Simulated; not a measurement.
In doubt: masses and optical values from hybrid runs of this build are listed as unsure, which bears on the screening that GW takes from such a start.

Rows from a G0W0 calculation on WSSe/WSSe/WSSe (multilayer of trigonal-prismatic sheets) (G0W0 on HSE06, plane waves, PAW; PAW set soft_1; 9×9×1 mesh, 296 empty bands, screening to 42 eV, PAW set soft_1 files), in eV. Spin-orbit coupling is left out.

```csv
row,k,band,start,Σx,Σc at the solution,Vxc
A,"(0.111, 0.222, 0.000)",c2,-3.312,-13.483,-3.264,-17.350
B,"(0.111, 0.222, 0.000)",c1,-4.043,-13.089,-3.131,-16.811
C,Γ,c1,-2.723,-13.704,-3.521,-17.915
D,Γ,v1,-5.013,-18.952,1.071,-18.319
E,Γ,v2,-5.679,-18.721,1.228,-17.915
F,"(0.111, 0.222, 0.000)",v1,-6.045,-19.248,1.631,-18.087
```

**Question.** Give the quasiparticle energies and the shift of each level.

The quasiparticle equation reads E = start + Σx + Σc(E) − Vxc.

```
row  E (eV)  shift (eV)
  A  -2.709      +0.602
  B  -3.452      +0.591
  C  -2.032      +0.690
  D  -4.575      +0.438
  E  -5.257      +0.422
  F  -5.576      +0.470
```

The gap over the computed points goes from 0.91 eV to 1.12 eV.

Limits: not at the basis limit; coarse mesh for a sheet; no spin-orbit coupling.

Cost of the run (G0W0, HSE06, WSeS, 9 atoms, k-mesh 9×9×1, cutoff 420 eV, 296 empty bands, screening cutoff 42 eV, contour deformation): 5.7 min of wall time on 1 × NVIDIA H100 80GB HBM3 (shared by up to 6 runs) with 3 threads of AMD EPYC 7R13 (Zen 3), shared host.

[Paths, hosts, dates, memory and timing lines, banners, echoed tables and standing remarks are left out of the program output.]

[Logs are printed without paths, hosts, clocks, repeated set-up lines and the standing remarks that a program may print on its own settings, such as how far it seeks lower states.]

[Runs of the session that timed out or met a known fault of the program may be left out.]

[Cells called generated may have been cut or substituted from an entry of the Crystallography Open Database or the Materials Project.]

[Hosts, paths, dates, database ids (printed as entryN), source tags and the programs' standing remarks are cut or masked in the printed files.]
